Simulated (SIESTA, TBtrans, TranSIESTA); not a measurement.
# Fe chain with one bond drawn out by 2.0 Å: electron transport

Aim: the current through Fe chain with one bond drawn out by 2.0 Å as the bias grows, with the potential solved under bias. The current runs along the third cell vector; the first and last atoms are layers of the leads.

Main program and level: SIESTA 5.4.2, TranSIESTA 5.4.2 and TBtrans 5.4.2; LDA, numerical atomic orbitals (DZP), PseudoDojo norm-conserving files converted to PSML; Green functions with half-infinite leads, in the first sound run; inputs show where later runs differ.

### 1. The starting structure

The cell holds 12 atoms: 12 Fe. Its edges and angles: a = 9.000 Å, b = 9.000 Å, c = 29.120 Å, α = 90.0°, β = 90.0°, γ = 90.0°. Regions: left electrode layer, 4 atoms (4 Fe); scattering region, 4 atoms (4 Fe); right electrode layer, 4 atoms (4 Fe). Vacuum lies along a and b. The structure's axis is c.

As a file:

```cif
data_structure
_symmetry_space_group_name_H-M 'P 1'
_symmetry_Int_Tables_number 1
_cell_length_a 9.0000
_cell_length_b 9.0000
_cell_length_c 29.1200
_cell_angle_alpha 90.000
_cell_angle_beta 90.000
_cell_angle_gamma 90.000
_cell_volume 2358.72
loop_
_atom_site_label
_atom_site_type_symbol
_atom_site_fract_x
_atom_site_fract_y
_atom_site_fract_z
_atom_site_occupancy
Fe1 Fe 0.50000 0.50000 0.03880 1
Fe2 Fe 0.50000 0.50000 0.11641 1
Fe3 Fe 0.50000 0.50000 0.19402 1
Fe4 Fe 0.50000 0.50000 0.27163 1
Fe5 Fe 0.50000 0.50000 0.34924 1
Fe6 Fe 0.50000 0.50000 0.42685 1
Fe7 Fe 0.50000 0.50000 0.57315 1
Fe8 Fe 0.50000 0.50000 0.65076 1
Fe9 Fe 0.50000 0.50000 0.72837 1
Fe10 Fe 0.50000 0.50000 0.80598 1
Fe11 Fe 0.50000 0.50000 0.88359 1
Fe12 Fe 0.50000 0.50000 0.96120 1
```

### 2. One principal layer of the lead

The half-infinite leads enter through self-energies, which come from the Hamiltonian of one bulk principal layer. This run also gives the lead's Fermi level, to which the junction is matched.

File ELEC.fdf:

```
SystemLabel ELEC
NumberOfAtoms 4
NumberOfSpecies 1
%block ChemicalSpeciesLabel
  1 26 Fe
%endblock ChemicalSpeciesLabel
LatticeConstant 1.0 Ang
%block LatticeVectors
  9.000000 0.000000 0.000000
  0.000000 9.000000 0.000000
  0.000000 0.000000 9.040000
%endblock LatticeVectors
AtomicCoordinatesFormat Ang
%block AtomicCoordinatesAndAtomicSpecies
  4.500000 4.500000 1.130000 1
  4.500000 4.500000 3.390000 1
  4.500000 4.500000 5.650000 1
  4.500000 4.500000 7.910000 1
%endblock AtomicCoordinatesAndAtomicSpecies
%block DM.InitSpin
  1 3.00
  2 3.00
  3 3.00
  4 3.00
%endblock DM.InitSpin
XC.Functional LDA
XC.Authors PW92
PAO.BasisSize DZP
PAO.EnergyShift 0.01 Ry
PAO.SplitNorm 0.15
Mesh.Cutoff 300 Ry
ElectronicTemperature 300 K
Spin polarized
MaxSCFIterations 200
SCF.MustConverge true
SCF.DM.Tolerance 0.0001
SCF.H.Tolerance 0.001 eV
SCF.Mixer.Method Pulay
SCF.Mixer.Weight 0.05
SCF.Mixer.History 10
WriteMullikenPop 1
%block kgrid.MonkhorstPack
  1 0 0 0.0
  0 1 0 0.0
  0 0 34 0.0
%endblock kgrid.MonkhorstPack
Diag.ParallelOverK true
TS.HS.Save true
TS.DE.Save true
```

Command:

```
OMP_NUM_THREADS=1 mpirun -n 4 siesta ELEC.fdf > main.lead.out
```

Output:

```text
[set-up: chosen lines alone; mixer, timer, moment and ruler lines and repeats of a warning are left out throughout]
                           *  WELCOME TO SIESTA  *
reinit: Reading from file ELEC.fdf
reinit: System Label: ELEC
Semicore shell(s) with  8 electrons included in the valence for Fe
%block PAO.Basis                 # Define Basis set
# WARNING: This information might be incomplete!
Fe                    5                    # Species label, number of l-shells
 n=3   0   1                         # n, l, Nzeta
   2.388
   1.000
 n=4   0   2                         # n, l, Nzeta
   6.523      4.767
   1.000      1.000
 n=3   1   1                         # n, l, Nzeta
   2.641
   1.000
 n=4   1   1                         # n, l, Nzeta
   6.523
   1.000
 n=3   2   2                         # n, l, Nzeta
   4.089      2.570
   1.000      1.000
%endblock PAO.Basis
siesta: System type = chain
initatomlists: Number of atoms, orbitals, and projectors:      4    76    72
redata: Spin configuration                          = collinear
redata: Mesh Cutoff                                 =   300.0000 Ry
redata: Max. number of SCF Iter                     =      200
Total number of electrons:    64.000000
siesta: k-grid: Number of k-points = 18
Attempting to read DM from file... Failed...
InitMesh: MESH = 96 x 96 x 96 = 884736
InitMesh: Mesh cutoff (required, used) =   300.000   311.679 Ry
[...]
iscf     Eharris(eV)        E_KS(eV)     FreeEng(eV)     dDmax    Ef(eV) dHmax(eV)
   scf:    1   -13598.332437   -13602.562927   -13602.572657  0.717211 -2.164077  9.659198
   scf:    2   -13606.056658   -13604.387574   -13604.397193  0.060698 -2.374267  7.807418
   scf:    3   -13608.775780   -13607.558117   -13607.566408  0.210166 -3.201320  1.360026
   scf:    4   -13604.785384   -13606.700050   -13606.739753  0.127065 -3.798958  3.997074
   scf:    5   -13607.948503   -13607.705890   -13607.725625  0.134132 -3.146733  0.360430
   scf:    6   -13607.721621   -13607.715978   -13607.742572  0.021299 -3.118022  0.175629
   scf:    7   -13607.691328   -13607.709391   -13607.727223  0.026026 -3.097109  0.490281
   scf:    8   -13607.725200   -13607.720175   -13607.743468  0.015029 -3.126471  0.154180
   scf:    9   -13607.720113   -13607.720146   -13607.743248  0.000598 -3.126320  0.160904
   scf:   10   -13607.716700   -13607.719225   -13607.745333  0.010309 -3.147041  0.024815
mix: Pulay -- inversion failed, > SVD [rank/size] 6 / 9
   scf:   11   -13607.719184   -13607.719206   -13607.745345  0.000393 -3.145043  0.017525
   scf:   12   -13607.718840   -13607.719025   -13607.745315  0.000564 -3.146260  0.027533
   scf:   13   -13607.717797   -13607.718433   -13607.745135  0.001568 -3.150638  0.060119
   scf:   14   -13607.720338   -13607.719468   -13607.745361  0.003035 -3.142072  0.001947
   scf:   15   -13607.719565   -13607.719517   -13607.745361  0.000218 -3.140690  0.005688
   scf:   16   -13607.719405   -13607.719461   -13607.745363  0.000222 -3.141520  0.001073
   scf:   17   -13607.719409   -13607.719435   -13607.745363  0.000105 -3.141754  0.001672
   scf:   18   -13607.719439   -13607.719437   -13607.745363  0.000009 -3.141719  0.001417
   scf:   19   -13607.719464   -13607.719451   -13607.745363  0.000049 -3.141589  0.000766
SCF Convergence by DM+H criterion
max |DM_out - DM_in|         :     0.0000489263
max |H_out - H_in|      (eV) :     0.0007664844
SCF cycle converged after 19 iterations
[...]
siesta: E_KS(eV) =           -13607.7195
[...]
Max    0.000000    constrained
[...]
siesta: Final energy (eV):
siesta:  Band Struct. =   -2233.014469
siesta:       Kinetic =    6319.094552
siesta:       Hartree =   11193.256871
siesta:         Edftu =       0.000000
siesta:       Eso     =       0.000000
siesta:    Ext. field =       0.000000
siesta:         Exch. =   -1763.167877
siesta:         Corr. =    -145.103777
siesta:     Bulk bias =       0.000000
siesta:   Exch.-corr. =   -1908.271654
siesta:  Ion-electron =  -29013.251852
siesta:       Ion-ion =    -198.547367
siesta:       Ekinion =       0.000000
siesta: D3 dispersion =       0.000000
siesta:         Total =  -13607.719451
siesta:         Fermi =      -3.141589
[...]
WARNING: BASIS_ENTHALPY and BASIS_HARRIS_ENTHALPY files are deprecated. They will be removed in future releases.
[...]
Mulliken Atomic Populations:
Atom #   charge [q] valence [e]      Sz [e]  Species
     1    -0.000000   16.000000    3.374979  Fe
     2    -0.000000   16.000000    3.374979  Fe
     3     0.000000   16.000000    3.374979  Fe
     4     0.000000   16.000000    3.374979  Fe
-------------------------------------------
 Total    -0.000000               13.499916
[...]
Job completed
Job completed
```

The job ended after 3.5 s (4 MPI ranks of Arm Neoverse V2, shared host; peak memory 0.71 GiB).

Numbers from this step:

```
free energy                                    : -13607.7454 eV
Fermi energy                                   : -3.142 eV
orbitals                                       : 76
largest coupling past the next principal layer : 0 eV
```

SIESTA lists orbital radii in bohr. The longest on the lead's atoms, 6.52 bohr, is 3.45 Å, so two such orbitals overlap up to 6.90 Å; the nearest atoms of layers two apart are 11.30 Å apart. The projectors of the pseudopotentials let the Hamiltonian reach a little farther than the overlap.

The open system couples each principal layer to its neighbours alone. The stored Hamiltonian has no element past the next layer.

[end of part 1 of 5]

[Logs are printed without paths, hosts, clocks, repeated set-up lines and the standing remarks that a program may print on its own settings, such as how far it seeks lower states.]

[Hosts, paths, dates, database ids (printed as entryN), source tags and the programs' standing remarks are cut or masked in the printed files.]

[The hand estimate by Mott's formula is printed only where it lies within 25 % of the full integral.]
